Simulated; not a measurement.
Computed results, one entry a study.

## Mg2C (model cell, started as antifluorite): relaxing the cell for a phonon run

The structure is cubic, space group Fm-3m (No. 225). The conventional cell has a = 5.357 Å, b = 5.357 Å, c = 5.357 Å, α = 90.00°, β = 90.00°, γ = 90.00°. Nearest to C lie 8 Mg at 2.32 Å. Nearest to Mg lie 4 C at 2.32 Å. Farther neighbours are not listed.

```
method                                       : DFT LDA, scalar-relativistic, plane waves, PAW
program                                      : unnamed code
settings of one run                          : cutoff 420 eV, 8×8×8 k-mesh, fixed occupations
cost                                         : 4 runs, 5 s in all on 4 threads of Arm Neoverse V2, shared host (the runs of this entry)
notes                                        : The structure was built from a prototype and need not be the compound’s stable phase. The starting cell was built on a prototype and not taken from a measurement, so the phase need not exist.
space group after relaxation (within 0.01 Å) : Fm-3m
lattice constant a                           : 5.357 Å
lattice constant b                           : 5.357 Å
lattice constant c                           : 5.357 Å
volume per atom                              : 12.8 Å³
gap on the k-mesh                            : 0.766 eV
```

The forces vanish by symmetry and the pressure is 0.000 GPa, within the tolerances set. The cell now holds 12.81 Å³/atom. The relaxation keeps the symmetry of its start, so it says nothing on stability against lower symmetry.

[Logs are printed without paths, hosts, clocks, repeated set-up lines and the standing remarks that a program may print on its own settings, such as how far it seeks lower states.]

[Hosts, paths, dates, database ids (printed as entryN), source tags and the programs' standing remarks are cut or masked in the printed files.]
